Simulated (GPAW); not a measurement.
Records of electronic-structure calculations.

### Screening of a field by TaGe2As4 monolayer

The cell holds 7 atoms: 4 As, 2 Ge and 1 Ta. Its edges and angles: a = 3.763 Å, b = 3.763 Å, c = 24.245 Å, α = 90.0°, β = 90.0°, γ = 120.0°. Vacuum lies along c.

```xyz
7
Lattice="3.7628 0.0000 0.0000 -1.8814 3.2587 0.0000 0.0000 0.0000 24.2454" Properties=species:S:1:pos:R:3
As    0.0000    0.0000    7.0000
Ge    0.0000    2.1725    8.1537
As    0.0000    2.1725   10.6311
Ta    0.0000    0.0000   12.1227
As    0.0000    2.1725   13.6143
Ge    0.0000    2.1725   16.0916
As    0.0000    0.0000   17.2454
```

```
method                                         : GPAW, PAW setups; slab in vacuum (and 2 further levels or steps)
program                                        : GPAW 26.7.0
settings of one run                            : mode pw, cutoff 400 eV, PBE, k mesh (9, 9), fermi-dirac smearing, smearing width 0.05 eV, nbands 200, dipole on, probe 4.8 Å, vac 7 Å, collinear spin, starting moments 0 0 0 1 0 0 0 μB
cost                                           : 9 runs, 2.5 h in all on 1 thread of Arm Neoverse V1, shared host (the runs of this entry)
notes                                          : One magnetic start was tried; another order may lie lower. The layer’s cell and atoms come from the relaxation; spin-orbit coupling and temperature are left out.
work function, upper and lower face            : 4.926 and 4.914 eV
dipole along the normal                        : 5.9e-4 e Å, near the numerical noise
induced dipole per field                       : 0.845 e Å per V/Å
out-of-plane polarisability per area, α/(ε0 A) : 12.5 Å
```

The field induces 0.845 e Å per V/Å, a polarisable thickness α/(ε0 A) of 12.5 Å beside 10.2 Å between the outermost nuclei. A perfect conductor would give the distance between its two image planes; a dielectric of thickness t gives t(1 - 1/ε). The induced dipole is linear in the field over this range.

[Logs are printed without paths, hosts, clocks, repeated set-up lines and the standing remarks that a program may print on its own settings, such as how far it seeks lower states.]

[Hosts, paths, dates, database ids (printed as entryN), source tags and the programs' standing remarks are cut or masked in the printed files.]
